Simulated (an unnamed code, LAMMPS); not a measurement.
# Amorphous 75TiO2-25Al2O3 (mol %) (84 atoms): geometry optimisation, part 2 of 3

Aim: bring amorphous 75TiO2-25Al2O3 (mol %) (84 atoms) to a nearby minimum of the energy and see what moves.

unnamed code; Kohn-Sham DFT, PBE, PAW (set soft_2), plane waves.

The cell: 18 Ti, 12 Al and 54 O. The quench rate of 50 K/ps is many orders above laboratory rates. The network of bonds at the start is that of the classical potential that made the cell. Only the Γ point is sampled, in a cell whose shortest periodic width is 10 Å.

So far. Step 3 (Single point at the start): Neighbours are counted within 2.64 Å (O-Ti), 2.33 Å (O-Al).

## Step 4: Relaxation

With the cell held, the atoms are moved downhill towards a nearby minimum.

input.yaml reads:

```yaml
crystal:
  lattice:
    - [10.0183, 0.0, 0.0]
    - [0.0, 10.0183, 0.0]
    - [0.0, 0.0, 10.0183]
  atoms:
    [... the 84 atom lines of step 3 ...]
kpoints:
  mp_grid: { grid: [1, 1, 1] }
hamiltonian:
  xc: pbe
scf:
  occupations: { method: fermi_dirac, width: 0.025 }
output:
  forces: true
relax:
  f_tol: 0.05
  max_steps: 150
```

The run is started by

```bash
$ dft run input.yaml --threads 4 --pin off --max-ram 8192MiB --backend cpu --events-out ev --progress --plain --runs-dir out
```

Numbers of over 12 decimals in the logs are rounded to 6 here.

Output:

```text
[...]
Crystal: 84 atoms, lattice volume = 1005.500 Å³
Basis set: ecut = 420 eV, 19597 PW (Γ), exchange–correlation on 144×144×144 points (8 copies of the dense FFT grid, shifted against one another)
Bands: 372, of which v1, the nominal top of the filled ones, is band 288 counted from 1 (287 counted from 0)
Symmetry: 1 space group operations
[...]
k-points: 1
[...]
SCF iter   1: F=—  HF=-82191.006634 eV  |F-HF|=—  |Δ(HF+E_count)|=         —  Δρ=4.26e-3  dr2=1.92e-1  ethr=1.77e-3  ⟨swp⟩=6.0  Hψ=1405  notcnv=0  defer=52
[...]
SCF iter   7: F=-82190.987903 eV  HF=-82190.987916 eV  |F-HF|=1.23e-5  |Δ(HF+E_count)|=   1.37e-5  Δρ=5.48e-5  dr2=3.19e-5  ethr=1.09e-8  ⟨swp⟩=2.0  Hψ=1043  notcnv=0
SCF 1 converged in 7 iterations: F = -82190.987903 eV  dr2 = 3.19e-5
[...]
relax step   1: F+E_penalty+E_count = -82190.98790324 eV  Δ(F+E_penalty+E_count) = +0.000e0 eV  max|allowed force component| = 1.949e0 eV/Å  Δτ_max = 0.0000 Å  (7 SCF iters, dr2 threshold 6.25e-5 eV, accepted)
[...]
relax step   2: F+E_penalty+E_count = -82192.46218834 eV  Δ(F+E_penalty+E_count) = -1.474e0 eV  max|allowed force component| = 1.012e0 eV/Å  Δτ_max = 0.0929 Å  (7 SCF iters, dr2 threshold 1.00e-4 eV, accepted)
[...]
relax step   3: F+E_penalty+E_count = -82193.20838774 eV  Δ(F+E_penalty+E_count) = -7.462e-1 eV  max|allowed force component| = 6.551e-1 eV/Å  Δτ_max = 0.1057 Å  (7 SCF iters, dr2 threshold 6.40e-5 eV, accepted)
relax step   4: F+E_penalty+E_count = -82193.47350461 eV  Δ(F+E_penalty+E_count) = -2.651e-1 eV  max|allowed force component| = 5.185e-1 eV/Å  Δτ_max = 0.2000 Å  (8 SCF iters, dr2 threshold 1.00e-4 eV, accepted)
relax step   5: F+E_penalty+E_count = -82193.59547619 eV  Δ(F+E_penalty+E_count) = -1.220e-1 eV  max|allowed force component| = 4.285e-1 eV/Å  Δτ_max = 0.2000 Å  (8 SCF iters, dr2 threshold 1.00e-4 eV, accepted)
relax step   6: F+E_penalty+E_count = -82193.66134482 eV  Δ(F+E_penalty+E_count) = -6.587e-2 eV  max|allowed force component| = 5.059e-1 eV/Å  Δτ_max = 0.2000 Å  (8 SCF iters, dr2 threshold 1.00e-4 eV, accepted)
relax step   7: F+E_penalty+E_count = -82193.58969263 eV  Δ(F+E_penalty+E_count) = +7.165e-2 eV  max|allowed force component| = 6.997e-1 eV/Å  Δτ_max = 0.2000 Å  (8 SCF iters, dr2 threshold 1.00e-4 eV, rejected (line search))
relax step   8: F+E_penalty+E_count = -82193.71845763 eV  Δ(F+E_penalty+E_count) = -5.711e-2 eV  max|allowed force component| = 1.182e-1 eV/Å  Δτ_max = 0.1000 Å  (12 SCF iters, accepted)
relax step   9: F+E_penalty+E_count = -82193.72521029 eV  Δ(F+E_penalty+E_count) = -6.753e-3 eV  max|allowed force component| = 6.191e-2 eV/Å  Δτ_max = 0.0551 Å  (11 SCF iters, accepted)
[...]
relax step  10: F+E_penalty+E_count = -82193.72692106 eV  Δ(F+E_penalty+E_count) = -1.711e-3 eV  max|allowed force component| = 2.642e-2 eV/Å  Δτ_max = 0.0234 Å  (9 SCF iters, accepted)
SCF converged after 9 iterations
Free energy (F): -82193.726921 eV
[...]
Internal energy: -82193.726921 eV  (E = F + TS)
E sigma→0 (E₀):  -82193.726921 eV
Fermi energy:    7.145377 eV
[...]
--- Forces (eV/Å), atoms counted from 1 ---
  atom   1  Ti    -0.00987232     0.00113961     0.00547441
  atom   2  Ti     0.01188863     0.01402504     0.00053153
  atom   3  Ti     0.00304249     0.00581562     0.00338017
  atom   4  Ti    -0.00637336     0.02056859    -0.00951736
  atom   5  Ti     0.01669401     0.00771719    -0.02468039
  atom   6  Ti    -0.00099337    -0.01078763    -0.01068301
  atom   7  Ti    -0.00710906     0.00379937    -0.00024099
  atom   8  Ti    -0.00541461     0.01495500     0.00114816
  atom   9  Ti    -0.00010123    -0.02077534    -0.00477610
  atom  10  Ti     0.00503812    -0.00031658     0.00712114
  atom  11  Ti    -0.00292926    -0.00247844    -0.00096975
  atom  12  Ti    -0.00376118    -0.00398677    -0.00492082
  atom  13  Ti    -0.00238593    -0.00399810    -0.00311743
  atom  14  Ti    -0.01552927    -0.00214382     0.00673289
[...]
atom  83  O     -0.00206354     0.00855759     0.00173253
  atom  84  O     -0.00323643    -0.00428521     0.00289540
  max |Σ_I F_I| component: 1.43e-4 eV/Å
--- Relaxed structure (10 steps of the walk, 9 accepted, 0 SCFs on fresh bases) ---
  F+E_penalty+E_count = -82193.72692106 eV   max|allowed force component| = 2.642e-2 eV/Å
  atoms:
    - { symbol: Ti, position: [0.881103, 0.844446, 0.447784] }
    - { symbol: Ti, position: [0.220039, 0.569087, 0.255810] }
    - { symbol: Ti, position: [0.121797, 0.313200, 0.977533] }
    - { symbol: Ti, position: [0.424508, 0.294029, 0.409206] }
[...]
- { symbol: O, position: [0.593118, 0.350485, 0.392223] }
```

Wall time 5.3 min (4 threads of Intel Xeon at 2.50GHz (Skylake/Cascade Lake), shared host); peak memory 1.4 GiB.

Relaxation path:

```csv
step,energy less that of the first step (eV),largest force component (eV/Å)
1,0.0000,1.9489
2,-1.4743,1.0119
3,-2.2205,0.6551
4,-2.4856,0.5185
5,-2.6076,0.4285
6,-2.6734,0.5059
7,-2.6018,0.6997
8,-2.7306,0.1182
9,-2.7373,0.0619
10,-2.7390,0.0264
```

Relaxation step 7 was tried and not accepted.

The atoms that moved most (Å):

```csv
atom,dx,dy,dz,length
O38,-0.368,0.192,-0.147,0.440
O76,-0.041,-0.092,-0.316,0.332
Al23,0.181,-0.236,0.041,0.300
Ti13,-0.161,0.192,-0.073,0.261
O70,0.204,-0.127,0.082,0.253
O65,0.217,0.117,-0.052,0.252
O35,-0.244,0.042,0.022,0.248
Al27,-0.022,0.035,0.241,0.245
```

The relaxation changed the energy by -32.6 meV/atom, and atoms moved by 0.16 Å r.m.s., 0.44 Å at most.

## Step 5: Local order after relaxation

Bonds before and after, by the cutoffs listed below:

```csv
pair,bonds before,bonds after,mean before (Å),mean after (Å),spread before (Å),spread after (Å)
O-Ti,86,88,1.906,1.936,0.179,0.167
O-Al,51,54,1.825,1.845,0.119,0.088
```

Density 3.38 g/cm³, 11.97 Å³ an atom.

g(r), total and by pair (bins of 0.2 Å):

```csv
r (Å),total,O-O,O-Ti,O-Al,Ti-Ti,Ti-Al,Al-Al
1.70,1.27,0.00,2.10,3.81,0.00,0.00,0.00
1.90,2.59,0.00,5.87,5.30,0.00,0.00,0.00
2.10,0.58,0.00,1.62,0.76,0.00,0.00,0.00
2.30,0.04,0.00,0.08,0.11,0.00,0.00,0.00
2.50,0.38,0.77,0.13,0.10,0.00,0.00,0.00
2.70,1.16,2.53,0.17,0.25,0.00,0.00,0.72
2.90,1.56,3.29,0.25,0.00,0.00,1.30,2.58
3.10,1.09,1.69,0.46,0.37,0.27,2.11,2.81
3.30,1.15,0.88,0.86,0.97,3.15,2.68,3.06
3.50,1.14,0.63,0.83,1.75,3.00,2.92,0.47
3.70,0.86,0.50,1.24,1.12,1.44,0.69,0.00
3.90,0.96,0.67,1.44,1.01,1.15,0.83,0.00
4.10,0.88,0.59,1.34,1.17,0.29,0.55,0.32
4.30,0.91,0.35,1.36,1.67,0.80,0.61,0.29
4.50,1.14,0.80,1.49,1.31,1.24,1.11,1.39
4.70,0.95,0.89,0.97,1.14,0.90,0.75,1.01
4.90,1.02,1.37,0.86,0.62,0.52,1.16,0.47
```

Bonds by pair of elements; cutoffs follow the first minimum of g(r), held within bounds set by covalent radii, and pairs that aren't listed don't count as bonded:

```csv
pair A-B,cutoff (Å),bonds,mean length (Å),spread (Å),shortest (Å),B about A,A about B
O-Ti,2.64,88,1.94,0.167,1.75,1.63,4.89
O-Al,2.23,54,1.84,0.088,1.70,1,4.5
```

How many atoms have how many bonded neighbours:

```csv
element,mean,2,3,4,5,6
Al,4.5,0,0,7,4,1
O,2.63,22,30,2,0,0
Ti,4.89,0,0,4,12,2
```

Bond angles (no mean is given where the spread exceeds 20°):

```csv
angle,count,mean (°),spread (°)
O-Ti-O,174,-,-
O-Al-O,97,-,-
Al-O-Ti,61,121,18.5
Ti-O-Ti,43,128,18.8
Al-O-Al,20,116,17.1
```

Oxygen atoms by the number of network formers (Si, P, Ge, B, Al, As, Ga) bound to them:

```csv
network formers bound to O,O atoms,per cent
0,18,33.3
1,20,37
2,14,25.9
3,2,3.7
```

Network units: each former by its oxygen neighbours and how many of them bridge to another former:

```csv
former,O neighbours,bridging O,atoms
Al,4,1,1
Al,4,2,3
Al,4,3,1
Al,4,4,2
Al,5,1,1
Al,5,2,1
Al,5,3,1
Al,5,5,1
Al,6,5,1
```

Bond length by coordination (bonds to H left out):

```csv
element,coordination,atoms,mean bond length (Å)
Al,4,7,1.79
Al,5,4,1.89
Al,6,1,1.94
O,2,22,1.81
O,3,30,1.93
O,4,2,2.10
Ti,4,4,1.83
Ti,5,12,1.95
Ti,6,2,2.02
```

Rings of the network by King's shortest-path rule, up to 12 atoms, one path for each pair of neighbours; H, halogens, alkali and alkaline-earth atoms are left out, and the last column divides by all other atoms, bonded or not:

```csv
ring size (atoms),rings,per network atom
4,11,0.131
6,33,0.393
8,73,0.869
10,35,0.417
12,9,0.107
```

For some of the pairs, g(r) has its first main peak near 2.9 Å (O-O), 1.9 Å (O-Ti), 1.8 Å (O-Al), 3.4 Å (Ti-Ti), 3.4 Å (Ti-Al) and 3.2 Å (Al-Al). By these cutoffs 58 % of Al atoms have 4, 56 % of O atoms have 3 and 67 % of Ti atoms have 5 bonded neighbours. Counting bonds to Al alone, not to Ti, 26 % of the oxygens join two of these atoms and 37 % one; 4 % join three; 33 % join none. The commonest Al unit has 4 oxygens, 2 of them shared with other formers (3 of 12 atoms). Rings of 8 atoms are the most common (45 % of those counted); sizes run from 4 to 12, where the search stops.

(Continued in part 3 of 3.)

[Logs are printed without paths, hosts, clocks, repeated set-up lines and the standing remarks that a program may print on its own settings, such as how far it seeks lower states.]

[Hosts, paths, dates, database ids (printed as entryN), source tags and the programs' standing remarks are cut or masked in the printed files.]
